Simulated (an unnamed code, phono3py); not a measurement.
```xyz
4
Lattice="0.000 4.538 4.538 4.538 0.000 4.538 4.538 4.538 0.000" Properties=species:S:1:pos:R:3 pbc="T T T" subject="Scattering channels in Sr3Y (hypothetical, Fm-3m), one at a time" method="DFT r2SCAN, scalar-relativistic, plane waves, PAW; PAW set soft_1; phono3py on the unnamed code's force constants (and 1 further level or step)" program="unnamed code and phono3py 4.10.0" settings_of_one_run="third order supercell 2×2×2, 2×2×2 supercell, pair cutoff 4.688 Å, q-mesh of the transport sums 9×9×9, isotopes natural, solver RTA, delta function tetrahedron" notes="The structure was built from a prototype and need not be the compound’s stable phase. The last step of the mesh series (17 to 23) moves κ at 300 K by +0.7 %, while the coarsest mesh gives 119 % of the densest value. For this metal the figures are the lattice part alone, without phonon–electron scattering." kappa_at_300_k_rta_natural_isotopes_mesh_9x9x9="3.14 W/m/K" kappa_at_300_k_rta_pure_mesh_9x9x9="3.16 W/m/K" kappa_at_300_k_lbte_mesh_9x9x9="3.46 W/m/K" kappa_at_300_k_with_coherences_mesh_9x9x9="3.34 W/m/K"
Sr    2.269    2.269    2.269
Sr    4.538    4.538    4.538
Sr    6.808    6.808    6.808
Y     0.000    0.000    0.000
```

Measured cost of this study's runs, whether or not they are used above (r2SCAN, Sr3Y, 4 atoms in the unit cell, supercell 2×2×2, third-order supercell 2×2×2), on shared hosts:

| program | run | k-mesh | cutoff | dense mesh | hardware | runs | wall time |
| --- | --- | --- | --- | --- | --- | --- | --- |
| unnamed code | finite-displacement phonons and thermal conductivity | 8×8×8 | 500 eV | 9×9×9 | 1 × NVIDIA GB200 (shared by up to 2 runs) with 18 threads of Arm Neoverse V2 | 1 | 6.2 min |
| phono3py | three-phonon scattering from given force constants | – | – | 9×9×9 | 8 threads of Arm Neoverse V2 | 9 | 0.97 to 11 s each |
| phono3py | three-phonon scattering from given force constants (altered settings) | – | – | 3×3×3 | 8 threads of Arm Neoverse V2 | 1 | 0.59 s |
| phono3py | three-phonon scattering from given force constants (altered settings) | – | – | 5×5×5 | 8 threads of Arm Neoverse V2 | 1 | 0.61 s |
| phono3py | three-phonon scattering from given force constants (altered settings) | – | – | 7×7×7 | 8 threads of Arm Neoverse V2 | 1 | 0.75 s |
| phono3py | three-phonon scattering from given force constants | – | – | 11×11×11 | 8 threads of Arm Neoverse V2 | 1 | 2.4 s |
| phono3py | three-phonon scattering from given force constants | – | – | 13×13×13 | 8 threads of Arm Neoverse V2 | 2 | 0.64 to 5.3 s each |
| phono3py | three-phonon scattering from given force constants | – | – | 17×17×17 | 8 threads of Arm Neoverse V2 | 1 | 21 s |
| phono3py | three-phonon scattering from given force constants | – | – | 23×23×23 | 8 threads of Arm Neoverse V2 | 1 | 1.9 min |
| phono3py | three-phonon scattering from given force constants (altered settings) | – | – | 9×9×9 | 8 threads of Arm Neoverse V2 | 1 | 0.99 s |

Each time is that of one step. Some steps read the files of earlier runs, which need not all be listed here.

[Logs are printed without paths, hosts, clocks, repeated set-up lines and the standing remarks that a program may print on its own settings, such as how far it seeks lower states.]

[Hosts, paths, dates, database ids (printed as entryN), source tags and the programs' standing remarks are cut or masked in the printed files.]

[A step with changed settings may run another functional than the one named; its input shows which.]
